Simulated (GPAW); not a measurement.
# Ballistic transport through an In chain with two P atoms in line, from relaxation to T(E)

Aim: the conductance of an In chain with two P atoms in line after relaxation, and whether geometry, basis or functional moves it most.

Calculated with GPAW 26.7.0; GPAW LCAO, PAW setups; relaxation of the junction within the symmetry of its start, lead ends held, in the first sound run; inputs show where later runs differ.

## 1. Starting point

The cell holds 14 atoms: 12 In and 2 P. Cell: a = 9.000 Å, b = 9.000 Å, c = 39.406 Å, α = 90.0°, β = 90.0°, γ = 90.0°. Regions: left lead, 6 atoms (6 In); channel, 2 atoms (2 P); right lead, 6 atoms (6 In). Vacuum lies along a and b. The structure is stacked along c, and the current runs across the ab planes.

## 2. Relaxation

Transmission follows bond lengths closely, so the atoms between the held lead ends are relaxed first, within whatever symmetry the start has.

run.py

```python
import json
from ase import Atoms
from ase.constraints import FixAtoms
from ase.optimize import BFGS
from gpaw import GPAW, FermiDirac

device = Atoms(
    ['In', 'In', 'In', 'In', 'In', 'In', 'P', 'P', 'In', 'In', 'In', 'In', 'In', 'In'],
    positions=[
        [4.50000, 4.50000, 1.47500],
        [4.50000, 4.50000, 4.42500],
        [4.50000, 4.50000, 7.37500],
        [4.50000, 4.50000, 10.32500],
        [4.50000, 4.50000, 13.27500],
        [4.50000, 4.50000, 16.22500],
        [4.50000, 4.50000, 18.68310],
        [4.50000, 4.50000, 20.72310],
        [4.50000, 4.50000, 23.18120],
        [4.50000, 4.50000, 26.13120],
        [4.50000, 4.50000, 29.08120],
        [4.50000, 4.50000, 32.03120],
        [4.50000, 4.50000, 34.98120],
        [4.50000, 4.50000, 37.93120]],
    cell=[[9.0, 0.0, 0.0], [0.0, 9.0, 0.0], [0.0, 0.0, 39.4062]],
    pbc=True)

device.set_constraint(FixAtoms([0, 1, 2, 3, 4, 9, 10, 11, 12, 13]))
device.calc = GPAW(mode='lcao', basis='dzp', xc='PBE', h=0.18,
                   kpts={'size': (1, 1, 2), 'gamma': True},
                   symmetry={'tolerance': 1e-3, 'extra_ids': [1, 1, 1, 1, 1, 0, 0, 0, 0, 1, 1, 1, 1, 1]},
                   occupations=FermiDirac(0.1), maxiter=250,
                   mixer=dict(beta=0.1, nmaxold=8, weight=100.0),
                   convergence=dict(density=0.0001), txt='relax.txt')
path = []
opt = BFGS(device, maxstep=0.15)
opt.attach(lambda: path.append((device.get_potential_energy(), device.positions.tolist(), device.get_forces().tolist())))
relaxed = bool(opt.run(fmax=0.05, steps=50))
json.dump(dict(relaxed=relaxed, path=path, positions=device.positions.tolist(), moments=device.get_magnetic_moments().tolist(),
               forces=device.get_forces(apply_constraint=False).tolist()), open('result.json', 'w'))
```

Command:

```
$ OMP_NUM_THREADS=1 OPENBLAS_NUM_THREADS=1 python run.py
```

Output:

```text
Step          Energy          fmax
BFGS:    0      -23.096419        0.484541
BFGS:    1      -23.103281        0.222084
BFGS:    2      -23.106980        0.143465
BFGS:    3      -23.107898        0.176144
BFGS:    4      -23.110412        0.057671
BFGS:    5      -23.110492        0.050767
BFGS:    6      -23.102200        0.539535
BFGS:    7      -23.110518        0.023113
```

Elapsed: 8.2 min, on 1 thread of Intel Xeon Platinum 8375C at 2.90GHz (Ice Lake), shared host; peak memory 1.7 GiB.

The steps of the relaxation:

```csv
step,energy less that of the first step (eV),largest force (eV/Å)
1,0.0000,0.4845
2,-0.0065,0.2221
3,-0.0099,0.1435
4,-0.0109,0.1761
5,-0.0140,0.0577
6,-0.0141,0.0508
7,-0.0068,0.5395
8,-0.0142,0.0231
```

The atoms that moved most (Å):

```csv
atom,dx,dy,dz,length
In6,0.000,0.000,-0.034,0.034
In9,0.000,0.000,0.034,0.034
P8,0.000,0.000,-0.010,0.010
P7,0.000,0.000,0.010,0.010
```

The relaxation lowered the energy of the cell by 0.0142 eV (energies extrapolated to zero smearing; the optimiser's log prints free energies). The largest force left on a free atom is 0.023 eV/Å.

## 3. Double-zeta polarised basis

Localised orbitals split the wire into layers that couple to their neighbours alone, which is what the Green's function method needs; double zeta with polarisation is the usual level for numbers.

This step: GPAW LCAO, PAW setups; Landauer transmission from Green's functions with principal layers (ASE), zero bias (GPAW 26.7.0).

run.py

```python
import json
import numpy as np
from ase import Atoms
from ase.transport.calculators import TransportCalculator
from gpaw import GPAW, FermiDirac
from gpaw.lcao.tools import get_lcao_hamiltonian
from scipy.linalg import eigh

# The junction with lead layers at both ends, along the third cell vector
device = Atoms(
    ['In', 'In', 'In', 'In', 'In', 'In', 'P', 'P', 'In', 'In', 'In', 'In', 'In', 'In'],
    positions=[
        [4.50000, 4.50000, 1.47500],
        [4.50000, 4.50000, 4.42500],
        [4.50000, 4.50000, 7.37500],
        [4.50000, 4.50000, 10.32500],
        [4.50000, 4.50000, 13.27500],
        [4.50000, 4.50000, 16.19082],
        [4.50000, 4.50000, 18.69317],
        [4.50000, 4.50000, 20.71303],
        [4.50000, 4.50000, 23.21538],
        [4.50000, 4.50000, 26.13120],
        [4.50000, 4.50000, 29.08120],
        [4.50000, 4.50000, 32.03120],
        [4.50000, 4.50000, 34.98120],
        [4.50000, 4.50000, 37.93120]],
    cell=[[9.0, 0.0, 0.0], [0.0, 9.0, 0.0], [0.0, 0.0, 39.4062]],
    pbc=True)

# One principal layer of the lead: the first 3 atoms of the device
lead = Atoms(
    ['In', 'In', 'In'],
    positions=[
        [4.50000, 4.50000, 1.47500],
        [4.50000, 4.50000, 4.42500],
        [4.50000, 4.50000, 7.37500]],
    cell=[[9.0, 0.0, 0.0], [0.0, 9.0, 0.0], [0.0, 0.0, 8.85]],
    pbc=True)

settings = dict(mode='lcao', basis='dzp', xc='PBE', h=0.2,
                occupations=FermiDirac(0.1), maxiter=250,
                mixer=dict(beta=0.1, nmaxold=8, weight=100.0),
                convergence=dict(density=0.0001))
energies = np.arange(-2, 2 + 1e-9, 0.025)
eta = 0.0001
n1, n2 = 1, 1
# k and -k transmit alike, so half of the mesh across the current serves
mesh = [(i, j) for i in range(n1) for j in range(n2) if (i, j) <= (-i % n1, -j % n2)]
weights = np.array([1 if (i, j) == (-i % n1, -j % n2) else 2 for i, j in mesh]) / (n1 * n2)

# [... helper functions left out ...]
fermi_lead = ground_state(lead, (1, 1, 13), 'lead.txt')
fermi_device = ground_state(device, (1, 1, 2), 'device.txt')
# [... loop over the mesh left out, but for ...]
        # Shift the lead onto the potential of the device's first layer
        shift = ((H[:, 0, 0] - H0[:, 0, 0]) / S0[0, 0]).real.mean()
# [...]
kT = 8.617333e-5 * 300
bias = [0.1, 0.2, 0.5, 1.0, 1.5, 2.0]
# [... integrals and printing left out ...]
```

Output:

```text
basis functions: device 302, principal layer 69
Fermi level: lead -2.2014 eV, device -2.3627 eV; lead shifted by 0.0072 eV
largest coupling past the next layer 1.88e-06 eV, largest misfit of the first layer 0.009 eV
  E-E_F (eV)   T (one spin)  channels
    -2.000    8.6050e-01    1.0000
    -1.975    5.3162e-01    1.0000
    -1.950    3.4184e-06    0.0000
    -1.925    5.5464e-07    0.0000
    -1.900    2.5245e-07    0.0000
    -1.875    1.6519e-07    0.0000
    -1.850    1.3472e-07    0.0000
    -1.825    1.3095e-07    0.0000
    -1.800    1.5155e-07    0.0000
    -1.775    2.1767e-07    0.0000
    -1.750    4.4426e-07    0.0000
    -1.725    2.2821e-06    0.0000
    -1.700    8.5933e-06    0.0000
    -1.675    4.6185e-07    0.0000
    -1.650    1.3856e-07    0.0000
    -1.625    6.4421e-08    0.0000
[...]
1.825    2.1137e+00    3.0000
     1.850    2.1351e+00    3.0000
     1.875    2.1194e+00    3.0000
     1.900    2.1457e+00    3.0000
     1.925    2.1626e+00    3.0000
     1.950    2.1787e+00    3.0000
     1.975    2.1950e+00    3.0000
     2.000    2.2114e+00    3.0000
conductance at 300 K: 2.1624 G0 a cell; thermopower -1.791 uV/K
current from the zero-bias T(E) at 0.1 V: 16.699 uA
current from the zero-bias T(E) at 0.2 V: 32.938 uA
current from the zero-bias T(E) at 0.5 V: 70.045 uA
current from the zero-bias T(E) at 1.0 V: 116.28 uA
current from the zero-bias T(E) at 1.5 V: 159.19 uA
current from the zero-bias T(E) at 2.0 V: 200.25 uA
```

Elapsed: 91 s, on 1 thread; peak memory 1.3 GiB.

Numbers from this step:

| Quantity | Value |
| --- | --- |
| conductance | 2.162 G₀ |
| largest coupling past the next principal layer | 1.88e-6 eV |
| largest misfit of the first principal layer | 0.009425 eV |
| shift that aligns the lead | 0.007193 eV |
| basis functions of the junction | 302 |
| basis functions of a principal layer | 69 |
| transmission at the Fermi level (one spin) | 2.176 |
| open channels of the lead at the Fermi level (one spin) | 3 |

One spin. Table of transmission, zone mean by energy, zero at the Fermi level:

```csv
energy (eV),"transmission, zone mean"
-2.000,0.861
-1.900,2.5e-7
-1.800,1.5e-7
-1.700,8.6e-6
-1.600,3.7e-8
-1.500,1.2e-8
-1.400,1.1e-8
-1.300,4.7e-8
-1.200,0.0823
-1.100,0.180
-1.000,0.253
-0.900,0.311
-0.800,0.359
-0.700,0.399
-0.600,0.434
-0.500,0.465
-0.400,0.492
-0.300,0.516
-0.200,0.538
-0.100,2.11
0.000,2.18
0.025,2.18
0.100,2.15
0.200,2.06
0.300,1.94
0.400,1.86
0.500,1.81
0.600,1.79
0.700,1.79
0.800,1.79
0.900,1.80
1.000,1.81
1.100,1.83
1.200,1.86
1.300,1.89
1.400,1.93
1.500,1.96
1.600,2.01
1.700,2.05
1.800,2.10
1.900,2.15
2.000,2.21
```

Crossings of the lead's bands, unfolded to its shortest repeat. Table of open channels, zone mean by energy, zero at the Fermi level:

```csv
energy (eV),"open channels, zone mean"
-2.000,1
-1.900,0
-1.800,0
-1.700,0
-1.600,0
-1.500,0
-1.400,0
-1.300,0
-1.200,1
-1.100,1
-1.000,1
-0.900,1
-0.800,1
-0.700,1
-0.600,1
-0.500,1
-0.400,1
-0.300,1
-0.200,1
-0.100,3
0.000,3
0.100,3
0.200,3
0.300,3
0.400,3
0.500,3
0.600,3
0.700,3
0.800,3
0.900,3
1.000,3
1.100,3
1.200,3
1.300,3
1.400,3
1.500,3
1.600,3
1.700,3
1.800,3
1.900,3
2.000,3
```

Not self-consistent under bias; the bias window is split evenly. The current through one cell, from the zero-bias transmission by bias:

```csv
bias (V),"current through one cell, from the zero-bias transmission (μA)"
0.100,16.7
0.200,32.9
0.500,70.0
1.000,116
1.500,159
2.000,200
```

The transmission of the three most open eigenchannels by energy, zero at the Fermi level:

```csv
energy (eV),channel 1,channel 2,channel 3
-2.000,0.861,0,0
-1.900,2.5e-7,0,0
-1.800,1.5e-7,0,0
-1.700,8.6e-6,0,0
-1.600,3.7e-8,0,0
-1.500,1.2e-8,0,0
-1.400,1.1e-8,0,0
-1.300,4.7e-8,0,0
-1.200,0.0823,0,0
-1.100,0.180,0,0
-1.000,0.253,0,0
-0.900,0.311,0,0
-0.800,0.359,0,0
-0.700,0.399,0,0
-0.600,0.434,0,0
-0.500,0.465,0,0
-0.400,0.492,0,0
-0.300,0.516,1.4e-12,1.4e-12
-0.200,0.538,9.9e-7,9.9e-7
-0.100,0.774,0.774,0.558
0.000,0.801,0.801,0.575
0.100,0.780,0.780,0.591
0.200,0.726,0.726,0.606
0.300,0.660,0.660,0.620
0.400,0.633,0.615,0.615
0.500,0.645,0.581,0.581
0.600,0.657,0.565,0.565
0.700,0.668,0.559,0.559
0.800,0.680,0.556,0.556
0.900,0.691,0.555,0.555
1.000,0.702,0.556,0.556
1.100,0.713,0.560,0.560
1.200,0.724,0.568,0.568
1.300,0.735,0.578,0.578
1.400,0.746,0.590,0.590
1.500,0.756,0.604,0.604
1.600,0.767,0.619,0.619
1.700,0.777,0.636,0.636
1.800,0.787,0.656,0.656
1.900,0.796,0.675,0.675
2.000,0.805,0.703,0.703
```

Couplings past the next layer reach 1.9e-6 eV, small enough to drop; the matrix elements of the cell's first layer differ from the bulk lead's by up to 0.0094 eV. That layer keeps its own values in the calculation, and only beyond it is the lead taken as perfect. The Fermi levels of lead and junction count from different zeros of potential, one for each periodic cell; with both set to zero, the small remaining shift is what aligns them. By hand: G = 2.162 × 77.48 μS = 168 μS, a resistance of 5.97 kΩ; at 0.1 V a linear junction would pass 16.8 μA, and the integral over the bias window gives 16.7 μA.

## 4. GPAW, szp: basis = "szp(dzp)"

The second zeta is dropped, the polarisation orbitals stay.

Changes to run.py since step 3:

```diff
@@ -39,3 +39,3 @@
 
-settings = dict(mode='lcao', basis='dzp', xc='PBE', h=0.2,
+settings = dict(mode='lcao', basis='szp(dzp)', xc='PBE', h=0.2,
                 occupations=FermiDirac(0.1), maxiter=250,
```

Output:

```text
basis functions: device 186, principal layer 42
Fermi level: lead -2.3506 eV, device -2.5336 eV; lead shifted by 0.0056 eV
largest coupling past the next layer 1.86e-06 eV, largest misfit of the first layer 0.013 eV
  E-E_F (eV)   T (one spin)  channels
    -2.000    9.3071e-08    0.0000
    -1.975    6.7933e-08    0.0000
    -1.950    5.7090e-08    0.0000
    -1.925    5.4128e-08    0.0000
    -1.900    5.7783e-08    0.0000
    -1.875    7.0555e-08    0.0000
    -1.850    1.0301e-07    0.0000
    -1.825    2.0198e-07    0.0000
    -1.800    8.0672e-07    0.0000
    -1.775    2.7186e-05    0.0000
    -1.750    3.6461e-07    0.0000
    -1.725    9.5227e-08    0.0000
    -1.700    4.1617e-08    0.0000
    -1.675    2.2997e-08    0.0000
    -1.650    1.4621e-08    0.0000
    -1.625    1.0241e-08    0.0000
[...]
1.825    2.0641e+00    3.0000
     1.850    2.0911e+00    3.0000
     1.875    2.0803e+00    3.0000
     1.900    2.1029e+00    3.0000
     1.925    2.1210e+00    3.0000
     1.950    2.1387e+00    3.0000
     1.975    2.1565e+00    3.0000
     2.000    2.1745e+00    3.0000
conductance at 300 K: 2.0925 G0 a cell; thermopower -1.592 uV/K
current from the zero-bias T(E) at 0.1 V: 16.148 uA
current from the zero-bias T(E) at 0.2 V: 31.777 uA
current from the zero-bias T(E) at 0.5 V: 66.858 uA
current from the zero-bias T(E) at 1.0 V: 110.38 uA
current from the zero-bias T(E) at 1.5 V: 150.26 uA
current from the zero-bias T(E) at 2.0 V: 188.4 uA
```

It took 71 s on 1 thread; peak memory 1.3 GiB.

This step gave:

| Item | Value |
| --- | --- |
| conductance | 2.092 G₀ |
| largest coupling past the next principal layer | 1.86e-6 eV |
| largest misfit of the first principal layer | 0.01267 eV |
| shift that aligns the lead | 0.005614 eV |
| basis functions of the junction | 186 |
| basis functions of a principal layer | 42 |
| transmission at the Fermi level (one spin) | 2.109 |

One spin. Table of transmission, zone mean by energy, zero at the Fermi level:

```csv
energy (eV),"transmission, zone mean"
-2.000,9.3e-8
-1.800,8.1e-7
-1.600,7.7e-9
-1.400,4.5e-9
-1.200,0.0306
-1.000,0.197
-0.800,0.302
-0.600,0.377
-0.400,0.434
-0.200,0.479
0.000,2.11
0.200,1.96
0.400,1.76
0.600,1.69
0.800,1.69
1.000,1.73
1.200,1.78
1.400,1.85
1.600,1.94
1.800,2.05
2.000,2.17
```

Crossings of the lead's bands, unfolded to its shortest repeat. Table of open channels, zone mean by energy, zero at the Fermi level:

```csv
energy (eV),"open channels, zone mean"
-1.300,0
-1.200,1
-1.100,1
-1.000,1
-0.900,1
-0.800,1
-0.700,1
-0.600,1
-0.500,1
-0.400,1
-0.300,1
-0.200,1
-0.100,3
0.000,3
0.100,3
0.200,3
0.300,3
0.400,3
0.500,3
0.600,3
0.700,3
0.800,3
0.900,3
1.000,3
1.100,3
1.200,3
1.300,3
1.400,3
1.500,3
1.600,3
1.700,3
1.800,3
1.900,3
2.000,3
```

Not self-consistent under bias; the bias window is split evenly. Table of current through one cell, from the zero-bias transmission by bias:

```csv
bias (V),"current through one cell, from the zero-bias transmission (μA)"
0.100,16.1
0.200,31.8
0.500,66.9
1.000,110
1.500,150
2.000,188
```

Transmission of the three most open eigenchannels against energy, zero at the Fermi level:

```csv
energy (eV),channel 1,channel 2,channel 3
-1.400,4.5e-9,0,0
-1.200,0.0306,0,0
-1.000,0.197,0,0
-0.800,0.302,0,0
-0.600,0.377,0,0
-0.400,0.434,0,0
-0.200,0.479,1.4e-7,1.4e-7
0.000,0.797,0.797,0.516
0.200,0.706,0.706,0.547
0.400,0.593,0.593,0.574
0.600,0.600,0.544,0.544
0.800,0.624,0.535,0.535
1.000,0.647,0.539,0.539
1.200,0.671,0.554,0.554
1.400,0.693,0.578,0.578
1.600,0.716,0.612,0.612
1.800,0.737,0.655,0.655
2.000,0.757,0.709,0.709
```

The conductance, 2.09 G₀, lies 3.2 % below that of the dzp run.

## 5. GPAW, sz: basis = "sz(dzp)"

The minimal basis is the cheapest rung: no second zeta and no polarisation.

Changes to run.py since step 4:

```diff
@@ -39,3 +39,3 @@
 
-settings = dict(mode='lcao', basis='szp(dzp)', xc='PBE', h=0.2,
+settings = dict(mode='lcao', basis='sz(dzp)', xc='PBE', h=0.2,
                 occupations=FermiDirac(0.1), maxiter=250,
```

Output:

```text
basis functions: device 116, principal layer 27
Fermi level: lead -2.2681 eV, device -2.4408 eV; lead shifted by -0.0008 eV
largest coupling past the next layer 1.93e-06 eV, largest misfit of the first layer 0.025 eV
  E-E_F (eV)   T (one spin)  channels
    -2.000    9.8027e-01    1.0000
    -1.975    9.9365e-01    1.0000
    -1.950    9.9866e-01    1.0000
[...]
1.975    1.8868e+00    3.0000
     2.000    1.8969e+00    3.0000
conductance at 300 K: 2.148 G0 a cell; thermopower -0.6159 uV/K
current from the zero-bias T(E) at 0.1 V: 16.58 uA
current from the zero-bias T(E) at 0.2 V: 32.712 uA
current from the zero-bias T(E) at 0.5 V: 70.35 uA
current from the zero-bias T(E) at 1.0 V: 114.55 uA
current from the zero-bias T(E) at 1.5 V: 154.67 uA
current from the zero-bias T(E) at 2.0 V: 192.28 uA
```

The job ended after 50 s (1 thread; peak memory 1.1 GiB).

This step gave:

| Item | Value |
| --- | --- |
| conductance | 2.148 G₀ |
| largest coupling past the next principal layer | 1.93e-6 eV |
| largest misfit of the first principal layer | 0.02544 eV |
| shift that aligns the lead | -7.96e-4 eV |
| basis functions of the junction | 116 |
| basis functions of a principal layer | 27 |
| transmission at the Fermi level (one spin) | 2.167 |

One spin. The transmission, zone mean by energy, zero at the Fermi level:

```csv
energy (eV),"transmission, zone mean"
-2.000,0.980
-1.900,0.929
-1.800,6.6e-7
-1.700,1.2e-6
-1.600,1.8e-7
-1.500,2.4e-8
-1.400,1.4e-8
-1.300,2.9e-8
-1.200,0.0541
-1.100,0.155
-1.000,0.229
-0.900,0.285
-0.800,0.330
-0.700,0.367
-0.600,0.399
-0.500,0.427
-0.400,0.451
-0.300,0.472
-0.200,0.490
-0.100,2.08
-0.025,2.17
0.000,2.17
0.100,2.09
0.200,1.98
0.300,1.88
0.400,1.79
0.500,1.72
0.600,1.68
0.700,1.66
0.800,1.65
0.900,1.65
1.000,1.65
1.100,1.66
1.200,1.67
1.300,1.68
1.400,1.69
1.500,1.71
1.600,1.74
1.700,1.77
1.800,1.81
1.900,1.85
2.000,1.90
```

The conductance, 2.15 G₀, lies 0.7 % below that of the dzp run.

(Part 1 of 2 ends here.)

[Logs are printed without paths, hosts, clocks, repeated set-up lines and the standing remarks that a program may print on its own settings, such as how far it seeks lower states.]

[Hosts, paths, dates, database ids (printed as entryN), source tags and the programs' standing remarks are cut or masked in the printed files.]
